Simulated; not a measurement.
# Quasiparticle gap of PtSe2/PtSe2 (1T multilayer), part 2 of 2

Wanted: the gap of PtSe2/PtSe2 (1T multilayer) with a many-body correction, and the time that it takes.

LDA, then G0W0 on it, plane waves, PAW. Known limits of the many-body steps: finite bands, screening cutoff and k mesh; no spin-orbit coupling in G0W0; no spin polarisation; screening cutoff under 40 eV in some runs.

So far. Step 2 (Relaxation): The program's warnings for this run: band table not solved further. Step 3 (The LDA band structure): Over mesh and path the gap is 0.147 eV, from k = (0.100, 0.000, 0.000) to k = (0.250, 0.000, 0.000). The least direct gap found is 0.746 eV, at k = (0.100, 0.100, 0.000). The program's warnings for this run: xc potential rough in thin density.

In doubt: masses and optical values from hybrid runs of this build are listed as unsure (in some of the runs), which bears on the screening that GW takes from such a start.

## (4) One-shot GW

G0W0 replaces the xc potential by a self-energy built once from the orbitals of the start. Levels are corrected in the window of bands that the input names, at points of the mesh.

This step: G0W0 on LDA, plane waves, PAW.

Contents of input.yaml:

```yaml
crystal:
  lattice:
    - [3.707607627, 0.0, 0.0]
    - [-1.8538038135, 3.2108823923, 0.0]
    - [0.0, 0.0, 37.9]
  atoms:
    - { symbol: Pt, position: [0.0, 0.0, 0.4372229916] }
    - { symbol: Se, position: [0.3333333333, 0.6666666667, 0.4704686262] }
    - { symbol: Se, position: [0.6666666667, 0.3333333333, 0.4032455286] }
    - { symbol: Pt, position: [0.0, 0.0, 0.5627770084] }
    - { symbol: Se, position: [0.3333333333, 0.6666666667, 0.5967544714] }
    - { symbol: Se, position: [0.6666666667, 0.3333333333, 0.5295313738] }
  periodic: [true, true, false]
kpoints:
  mp_grid: { grid: [6, 6, 1] }
hamiltonian:
  xc: lda
scf:
  occupations: { method: fixed }
  convergence: { dr2_threshold: 1.0e-10 }
gw:
  n_empty_bands: 600
  ecut_chi: 70.0
  qp_bands: [v2, c2]
  qp_kpoints: band_edges
  screening: { model: contour_deformation }
```

Launch:

```console
> dft run input.yaml --threads 3 --pin off --max-ram 92160MiB --backend cuda --events-out ev --progress --plain --runs-dir out --devices 1 --max-vram 13GiB
```

Numbers of over 12 decimals in the logs are rounded to 6 here.

Output:

```text
GPUs: using 1 of 1 available (devices: 1).
[...]
GPU FFT provider: cuFFT
GPU libraries: cuBLAS 13.8.2, cuFFT 12.4.0, cuSOLVER 12.3.4
Crystal: 6 atoms, lattice volume = 451.188 Å³
Basis set: ecut = 420 eV, 8827 PW (Γ)
Bands: 60, of which v1, the nominal top of the filled ones, is band 50 counted from 1 (49 counted from 0)
Symmetry: 12 space group operations
[...]
k-points: 7 of 36
[...]
GPU buffer pool allocated for 160000 grid points (all kernels)
[...]
SCF iter   1: F=—  HF=-46025.309335 eV  |F-HF|=—  |Δ(HF+E_count)|=         —  Δρ=3.00e-3  dr2=9.02e-2  ethr=1.77e-3  ⟨swp⟩=7.1  Hψ=1667  notcnv=0  defer=54
[...]
SCF iter  13: F=-46025.285541 eV  HF=-46025.285541 eV  |F-HF|=5.24e-10  |Δ(HF+E_count)|=  1.75e-10  Δρ=2.17e-8  dr2=1.27e-11  ethr=1.00e-12  ⟨swp⟩=2.4  Hψ=992  notcnv=0
SCF 1 converged in 13 iterations: F = -46025.285541 eV  dr2 = 1.27e-11
[...]
the band table was solved once the SCF had ended and its energy, with any forces and stress, was formed, with the checks that follow a solve (2089 applications of the Hamiltonian). They found nothing against the state; the energy, forces and stress were not computed again (output.eigenvalues in the input reference)
[...]
G₀W₀ screening: q 1/7
[... further progress lines ...]
[...]
SCF converged after 13 iterations
Free energy (F): -46025.285541 eV
[...]
Internal energy: -46025.285541 eV  (E = F + TS)
E sigma→0 (E₀):  -46025.285541 eV
Fermi energy:    -5.228764 eV
[...]
--- Band table (eV; the first three rows and the last of 7) ---
  k-point 0: bands = [... 46 lower, -6.3818, -5.9794, -5.9794, -5.2288, -3.3239, -3.3239, -2.6765, -2.6765, ... 6 higher]
  k-point 1: bands = [... 46 lower, -6.4309, -6.1209, -6.0141, -5.3950, -4.1479, -3.7809, -3.7123, -2.9235, ... 6 higher]
  k-point 2: bands = [... 46 lower, -7.1798, -6.9897, -6.7791, -5.9649, -4.5410, -3.8056, -3.5274, -2.8939, ... 6 higher]
  k-point 6: bands = [... 46 lower, -7.3045, -7.3045, -6.8053, -6.8053, -4.6036, -4.6036, -3.2885, -3.2885, ... 6 higher]
  ° read free of the cell's end (the report's vacuum.weakly_bound_levels)
--- G₀W₀: contour deformation, 8 samples at zero and on the imaginary axis and 1 off it, 36 q-points, 600 empty bands' worth ---
  eigenvalues of the whole cell's RPA ε∞ on this k-mesh (on a slab, of 1 + 4πα/V) = 1.2443, 6.3256, 6.3256; static W/v taken at q = 0 is 0.337987
  gw.qp_kpoints: band_edges: 6 of 7 stored k-points solved, in 1 pass; an edge of the gap read off the rows below is read off those points alone
    valence top: of the k-points left out ik 3 came nearest to being solved in a further pass, in band 50 (counted from 1, as in the quasiparticle table): it holds the edge there only if its correction is more favourable than any solved in that band by at least 1.441 eV; those differ by 0.150 eV
    conduction bottom: of the k-points left out ik 3 came nearest to being solved in a further pass, in band 51 (counted from 1, as in the quasiparticle table): it holds the edge there only if its correction is more favourable than any solved in that band by at least 0.631 eV; those differ by 0.055 eV
    ik  band        ε_KS         Σx   Σc(E_QP)       V_xc       Z   E_QP_lin       E_QP  E_QP is
     0    49     -5.9794   -17.8441     1.2619   -16.6326  0.7240    -5.9290    -5.9290  root
     0    50     -5.2288   -16.3105     0.3448   -16.1172  0.7308    -5.0777    -5.0772  root
     0    51     -3.3239   -17.2087    -2.7183   -20.5825  0.7092    -2.6510    -2.6684  root
     0    52     -3.3239   -17.2087    -2.7183   -20.5825  0.7092    -2.6510    -2.6684  root
     1    49     -6.0141   -19.4595     1.6155   -17.8948  0.7228    -5.9633    -5.9632  root
     1    50     -5.3950   -19.2568     0.8747   -18.5505  0.7285    -5.2273    -5.2266  root
     1    51     -4.1479   -16.8956    -2.4756   -19.9933  0.7271    -3.5088    -3.5257  root
     1    52     -3.7809   -15.7034    -2.7209   -19.0428  0.7249    -3.1438    -3.1624  root
     2    49     -6.7791   -21.2895     2.3198   -18.9897  0.7096    -6.7593    -6.7592  root
     2    50     -5.9649   -18.8378     1.4309   -17.4519  0.7191    -5.9199    -5.9198  root
     2    51     -4.5410   -17.3956    -2.5573   -20.6172  0.7239    -3.8580    -3.8767  root
     2    52     -3.8056   -16.6030    -2.8511   -20.1043  0.7129    -3.1364    -3.1554  root
     4    49     -6.4467   -20.8714     2.2095   -18.6721  0.7047    -6.4365    -6.4365  root
     4    50     -5.7513   -19.6964     1.4407   -18.3413  0.7228    -5.6659    -5.6657  root
     4    51     -4.4802   -16.7982    -2.6831   -20.1585  0.7253    -3.7850    -3.8030  root
     4    52     -4.1010   -15.7462    -2.7799   -19.1458  0.7226    -3.4643    -3.4813  root
     5    49     -6.9426   -24.0417     3.0795   -20.9781  0.6930    -6.9267    -6.9267  root
     5    50     -6.2917   -21.4794     2.1382   -19.3885  0.7138    -6.2446    -6.2444  root
     5    51     -4.4540   -17.1924    -2.7400   -20.6030  0.7223    -3.7644    -3.7835  root
     5    52     -3.9534   -16.7335    -3.0409   -20.4528  0.7110    -3.2561    -3.2750  root
     6    49     -6.8053   -24.0652     3.0374   -21.0460  0.6962    -6.7871    -6.7871  root
     6    50     -6.8053   -24.0652     3.0374   -21.0460  0.6962    -6.7871    -6.7871  root
     6    51     -4.6036   -17.0409    -2.7908   -20.5091  0.7237    -3.9067    -3.9262  root
     6    52     -4.6036   -17.0409    -2.7908   -20.5091  0.7237    -3.9067    -3.9262  root
```

Run time: 78 s. Hardware: 1 × NVIDIA H100 80GB HBM3 (shared by 6 runs) with 3 threads of AMD EPYC 7R13 (Zen 3), shared host; peak memory 2.4 GiB.

Numbers from this step:

```
bands summed                                    : 650
plane waves in the screening matrix             : 645
q-points in the mesh                            : 36
G0W0 gap over the corrected points              : 1.151 eV
k of the valence top                            : 0, 0, 0
k of the conduction bottom                      : 0.3333, 0.3333, 0
starting gap on the mesh                        : 0.6251 eV
Z at the valence top                            : 0.7308
Z at the conduction bottom                      : 0.7237
least direct G0W0 gap over the corrected points : 1.701 eV
```

Over 6 of 7 irreducible mesh points the G0W0 gap is 1.151 eV, from k = Γ to k = (0.333, 0.333, 0.000). The LDA gap of this run on the mesh is 0.625 eV. The two states that bound the G0W0 gap lie that far apart at the start, so the correction of the gap is 1.151 − 0.625 = +0.526 eV. The start of this run differs from the step before in occupations.

Labels follow the order of the start: v1 is the top filled band, c1 the lowest empty one; levels that stay degenerate share a row, the window can cut a multiplet, doubted levels are not marked in this list, bands outside the window were not corrected, and the list may be a part of the corrected levels. The levels before and after the correction (eV, zero at the valence-band top of each column):

```tsv
	conduction bottom	valence top
Kohn-Sham	0.63	0.00
G0W0	1.15	0.00
```

```tsv
	level	occupation	energy (eV)
Kohn-Sham	Γ v2	2	-0.751
Kohn-Sham	Γ v1	2	0.000
Kohn-Sham	Γ c1-c2	0	1.905
Kohn-Sham	(0.333 0.333 0) v2-v1	2	-1.577
Kohn-Sham	(0.333 0.333 0) c1-c2	0	0.625
G0W0	Γ v2	2	-0.852
G0W0	Γ v1	2	0.000
G0W0	Γ c1-c2	0	2.409
G0W0	(0.333 0.333 0) v2-v1	2	-1.710
G0W0	(0.333 0.333 0) c1-c2	0	1.151
```

The parts of the quasiparticle energy for the two states that bound the G0W0 gap, in eV on the run's own scale (QP = start + Σx + Σc − Vxc, with Σc at the quasiparticle energy):

```tsv
edge	k	band	start	Σx	Σc	Vxc	Z	QP
valence top	Γ	50	−5.229	−16.311	0.345	−16.117	0.731	−5.077
conduction bottom	(0.333, 0.333, 0.000)	51	−4.604	−17.041	−2.791	−20.509	0.724	−3.926
```

## (5) Spin-orbit coupling

This run has two-component orbitals with spin-orbit coupling.

This step: DFT, LDA with spin-orbit coupling, plane waves, PAW.

input.yaml, the sections that differ from step 4:

```yaml
kpoints:
  mp_grid: { grid: [6, 6, 1] }
  band_path:
    path:
      - [0.0, 0.0, 0.0]
      - [0.5, 0.0, 0.0]
      - [0.3333333333, 0.3333333333, 0.0]
      - [0.1, 0.0, 0.0]
      - [0.25, 0.0, 0.0]
      - [0.1, 0.1, 0.0]
    npoints: 1
scf:
  occupations: { method: fermi_dirac, width: 0.02 }
  n_extra_bands: 12
magnetization:
  noncollinear: true
  spin_orbit: true
output:
  eigenvalues: true
  forces: true
  stress: true
# crystal, hamiltonian: as in step 4
# gw: removed
```

Output:

```text
[...]
GPUs: using 1 of 1 available (devices: 1).
[...]
non-collinear run that drives no moment, with spin-orbit: no starting moment large enough to seed its density (crystal.atoms[].spin), no starting occupations that ask for one, no magnetisation constraint and no magnetic field, so the semilocal B_xc is pinned to zero
[...]
GPU FFT provider: cuFFT
GPU libraries: cuBLAS 13.8.2, cuFFT 12.4.0, cuSOLVER 12.3.4
Crystal: 6 atoms, lattice volume = 451.188 Å³
Basis set: ecut = 420 eV, 8827 PW (Γ)
Bands: 112, of which v1, the nominal top of the filled ones, is band 100 counted from 1 (99 counted from 0)
Symmetry: 12 space group operations + 12 with time reversal
[...]
k-points: 7 of 36
Projection manifold: j_resolved (fully-relativistic pseudo-atomic orbitals)
[...]
GPU buffer pool allocated for 160000 grid points (all kernels)
[...]
SCF iter   1: F=—  HF=-46094.210487 eV  |F-HF|=—  |Δ(HF+E_count)|=         —  Δρ=4.34e-2  dr2=8.95e0  dr2_m=0.00e0 (ungated)  ethr=3.10e-3  |M|=0.00e0 ∫|m|=0.00e0 μB  |m|>n=0.0e0 m-floor=0.0e0 τ_xc=0.0e0  β_m=0.30  ⟨swp⟩=13.4  Hψ=2465  notcnv=0
[...]
spin=Noncollinear: Resta preconditioning applied to the charge; magnetization (m_x, m_y, m_z) channels mix plain (no charge-response kernel on spin).
[...]
site 0: m = (+0.0000, +0.0000, +0.0000) μB, |m| = 0.0000 μB  (R = 1.02 Å)
  site 1: m = (+0.0000, +0.0000, +0.0000) μB, |m| = 0.0000 μB  (R = 1.02 Å)
  site 2: m = (+0.0000, +0.0000, +0.0000) μB, |m| = 0.0000 μB  (R = 1.03 Å)
  site 3: m = (+0.0000, +0.0000, +0.0000) μB, |m| = 0.0000 μB  (R = 1.02 Å)
  site 4: m = (+0.0000, +0.0000, +0.0000) μB, |m| = 0.0000 μB  (R = 1.03 Å)
  site 5: m = (+0.0000, +0.0000, +0.0000) μB, |m| = 0.0000 μB  (R = 1.02 Å)
Free energy (F): -46092.408053 eV
[...]
Internal energy: -46092.408053 eV  (E = F + TS)
E sigma→0 (E₀):  -46092.408053 eV
Entropy (-TS):   -0.000000 eV (-0.000 meV/atom)
Fermi energy:    -4.911686 eV
[...]
--- Forces (eV/Å), atoms counted from 1 ---
  atom   1  Pt     0.00000000     0.00000000    -0.02071697
  atom   2  Se     0.00000000     0.00000000     0.00815995
  atom   3  Se     0.00000000    -0.00000000    -0.00849210
  atom   4  Pt     0.00000000    -0.00000000     0.02071697
  atom   5  Se     0.00000000     0.00000000     0.00849210
  atom   6  Se    -0.00000000    -0.00000000    -0.00815995
  max |Σ_I F_I| component: 5.78e-18 eV/Å
--- 2D stress c σ (N/m, compression-positive) ---
        0.026867       0.000000       0.000000
        0.000000       0.026867       0.000000
        0.000000       0.000000       0.000000
  P = ½ c Tr σ = 0.0269 N/m
--- Band table (eV; the first three rows and the last of 7) ---
  k-point 0: bands = [... 96 lower, -5.7563, -5.7563, -5.1898, -5.1898, -3.3585, -3.3585, -3.2901, -3.2901, ... 8 higher]
  k-point 1: bands = [... 96 lower, -5.9849, -5.9849, -5.3479, -5.3479, -4.1414, -4.1414, -3.8096, -3.8096, ... 8 higher]
  k-point 2: bands = [... 96 lower, -6.7215, -6.7215, -5.9074, -5.9074, -4.5150, -4.5150, -3.8028, -3.8028, ... 8 higher]
  k-point 6: bands = [... 96 lower, -6.8725, -6.8725, -6.7212, -6.7212, -4.6190, -4.6190, -4.5427, -4.5427, ... 8 higher]
[key lines of the parts left out:]
SCF converged after 10 iterations
Magnetization: |M| = 0.0000 μB,  M = (+0.0000, +0.0000, +0.0000) μB
```

The job ended after 15 s (1 × NVIDIA H100 80GB HBM3 (shared by 6 runs) with 3 threads; peak memory 1.3 GiB; 15 s of CPU time).

This step gave:

```yaml
gap: 0.1614 eV
valence_top_at: k = (0.100, 0.000, 0.000)
conduction_bottom_at: k = (0.250, 0.000, 0.000)
least_direct_gap: 0.7346 eV
cell_height: 37.9 Å
thickness_between_outer_atoms: 7.334 Å
ionisation_potential_top_face: 4.925 eV
electron_affinity_top_face: 4.763 eV
```

Over mesh and listed points the gap is 0.161 eV, from k = (0.100, 0.000, 0.000) to k = (0.250, 0.000, 0.000). The least direct gap found is 0.735 eV, at k = (0.100, 0.100, 0.000). LDA+SOC against LDA: 0.161 − 0.147 = +0.014 eV, with the same mesh, set of files (read in its fully relativistic form for the spin-orbit run) and cutoff, and both edges at the same k points. The spin-orbit run sees mesh and listed points alone, so its gap is an upper bound: the coupling can move an edge off these points, and the change over the zone, its sign included where it is small, is not known.

## (6) The runs together

Each gap is the least one over the points named; times are wall times on shared hosts, not benchmarks. A G0W0 time includes the run's own self-consistent start. Runs with listed points see these and the mesh alone, so an edge that moves elsewhere is missed. Rows marked * are further runs, not shown as steps, whose inputs differ from the G0W0 step on the same start in the columns given; solver thresholds can differ too.

```tsv
level	mesh	files, cutoff	bands summed, screening	points	gap (eV)	valence top	conduction bottom	least direct gap (eV)	time
LDA	6×6×1	soft_2 PAW, 420 eV	-	mesh and path	0.147	(0.100, 0.000, 0.000)	(0.250, 0.000, 0.000)	0.746	16 s
LDA+SOC	6×6×1	soft_2 PAW, 420 eV	-	mesh and listed points	0.161	(0.100, 0.000, 0.000)	(0.250, 0.000, 0.000)	0.735	15 s
G0W0@LDA*	6×6×1	soft_2 PAW, 420 eV	289, 38 eV	6 of 7 irreducible mesh points	1.102	Γ	(0.333, 0.333, 0.000)	1.666	21 s
G0W0@LDA	6×6×1	soft_2 PAW, 420 eV	650, 70 eV	6 of 7 irreducible mesh points	1.151	Γ	(0.333, 0.333, 0.000)	1.701	78 s
```

## (7) What came out

| Quantity | Value |
| --- | --- |
| LDA gap over mesh and path | 0.147 eV, from k = (0.100, 0.000, 0.000) to k = (0.250, 0.000, 0.000) |
| G0W0@LDA gap over 6 of 7 irreducible mesh points | 1.151 eV, from k = Γ to k = (0.333, 0.333, 0.000) |
| LDA+SOC gap over mesh and listed points | 0.161 eV |
| GW settings | 6×6×1 mesh, 600 empty bands, screening to 70 eV |
| known limits | finite bands, screening cutoff and k mesh; no spin-orbit coupling in G0W0; no spin polarisation; screening cutoff under 40 eV in some runs |

**Reading.** Over 6 of 7 irreducible mesh points the G0W0 gap is 1.151 eV, from k = Γ to k = (0.333, 0.333, 0.000). The LDA gap of this run on the mesh is 0.625 eV. The two states that bound the G0W0 gap lie that far apart at the start, so the correction of the gap is 1.151 − 0.625 = +0.526 eV. The valence state moves by −5.077 − (−5.229) = +0.152 eV and the conduction state by −3.926 − (−4.604) = +0.678 eV, on the run's own scale; with 289 bands the edge states move by +0.458 and +0.935 eV, so the split between the edges depends on the bands and cutoff. Over mesh and path, LDA puts the valence top at k = (0.100, 0.000, 0.000) and conduction bottom at k = (0.250, 0.000, 0.000), where no G0W0 correction was computed. The G0W0 gap over the whole zone is therefore not known from this run; at its settings it can only be equal to or under the 1.151 eV found, and no correction is carried over from another point. For the start itself the gap is 0.147 eV over mesh and path and 0.625 eV on the mesh of the G0W0 run, in runs that differ in occupations. From 289 bands and 38 eV to 650 bands and 70 eV the gap moves by 1.151 − 1.102 = +0.049 eV; bands and screening cutoff rise together, so their parts are not told apart. Two runs can't test a law of convergence, so the limit is not known. G0W0 on other starts in this series, not shown as steps and not all at these settings: 1.422 eV on HSE06 (6×6×1, soft_2 PAW, 328 bands, 42 eV). LDA+SOC against LDA: 0.161 − 0.147 = +0.014 eV, with the same mesh, set of files (read in its fully relativistic form for the spin-orbit run) and cutoff, and both edges at the same k points. The spin-orbit run sees mesh and listed points alone, so its gap is an upper bound: the coupling can move an edge off these points, and the change over the zone, its sign included where it is small, is not known. What spin-orbit coupling does to the G0W0 levels was not computed, so no sum with the G0W0 gap is formed. The G0W0 runs are scalar-relativistic. The runs have no spin polarisation, and the cell holds Pt; whether a magnetic state lies lower is not shown here. Where d states form a band edge, one-shot GW is known to depend on its start; the orbital character of the edges was not analysed here. No pair of G0W0 runs that differ in the mesh alone is shown (6×6×1 is a supercell whose nearest images lie 22 Å apart), so the error from the mesh is not known here. G0W0 is shown with one set of atomic data (soft_2 PAW), so the error from the files is not known here. A screening cutoff under 40 eV is crude: G0W0@LDA with 289 bands at 38 eV.

[Paths, hosts, dates, memory and timing lines, banners, echoed tables and standing remarks are left out of the program output.]

[Logs are printed without paths, hosts, clocks, repeated set-up lines and the standing remarks that a program may print on its own settings, such as how far it seeks lower states.]

[Runs of the session that timed out or met a known fault of the program may be left out.]

[Cells called generated may have been cut or substituted from an entry of the Crystallography Open Database or the Materials Project.]

[Hosts, paths, dates, database ids (printed as entryN), source tags and the programs' standing remarks are cut or masked in the printed files.]
